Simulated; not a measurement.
# 1T-PtSSe bilayer, AA: gap against applied field, fitted and tested on a withheld row

System: 1T-PtSSe bilayer, AA, 2 Se, 2 Pt and 2 S in the cell. Cell as run: a = 3.647, b = 3.647, c = 25.397 Å, angles 90.0, 90.0, 120.0°, 6 atoms. From the study “1T-PtSSe bilayer (AA) in a perpendicular field”.

Method: plane-wave DFT, PBE-D3(BJ), built-in PAW; response to a field along the normal, atoms held. The program's warnings: xc potential rough in thin density. Semilocal functionals give gaps that are too small, and excitons are not included. Spin-orbit coupling is left out, which matters for the bands of elements this heavy.

The smaller of the gaps on the path and on the k-mesh, counted as 0 under 0.03 eV.

The table, with one value held back:

| applied field (V/Å) | gap (eV) |
| --- | --- |
| -0.1 | 0.3581 |
| 0 | ? |
| 0.1 | 0.3341 |
| 0.2 | 0.3220 |
| 0.3 | 0.3098 |

Q: Choose a law, fit it, and give the withheld gap (applied field = 0 V/Å).

**Law.** A field shifts band edges to first order where they sit on different layers and to second order through mixing, so the gap is fitted as a parabola in the field. In symbols, E_g = c0 + c1 F + c2 F², with gap in eV.

**Fit.** Least squares on 4 rows gives c0 = 0.346141, c1 = -0.119968 and c2 = -0.0038636.

| applied field (V/Å) | computed | fit | computed − fit |
| --- | --- | --- | --- |
| -0.1 | 0.3581 | 0.35810 | 0.00000 |
| 0.1 | 0.3341 | 0.33411 | -0.00001 |
| 0.2 | 0.3220 | 0.32199 | 0.00001 |
| 0.3 | 0.3098 | 0.30980 | 0.00000 |

The linear term is -0.12 eV per V/Å and the quadratic one -0.00386 eV per (V/Å)².

**Prediction.** At applied field = 0 V/Å the law predicts 0.34614 eV. The computed value is 0.3461 eV, within one unit of its last digit of the prediction. The row lies between fitted rows, so this is an interpolation.

Measured cost of this study's runs, whether or not they are used above (PBE-D3(BJ), PtSeS, 6 atoms, k-mesh 18×18×1, cutoff 420 eV), all on 4 threads of Intel Xeon at 2.50GHz (Skylake/Cascade Lake), shared host:

| run | runs | wall time |
| --- | --- | --- |
| SCF, bands and DOS | 1 | 51 s |
| SCF and bands | 4 | 48 to 52 s each |

[Hosts, paths, dates, database ids (printed as entryN), source tags and the programs' standing remarks are cut or masked in the printed files.]

[Maps of the electrostatic potential energy from the program leave out the sawtooth potential of an applied field or a dipole correction, so their vacuum need not be flat; planar profiles and work functions include it.]
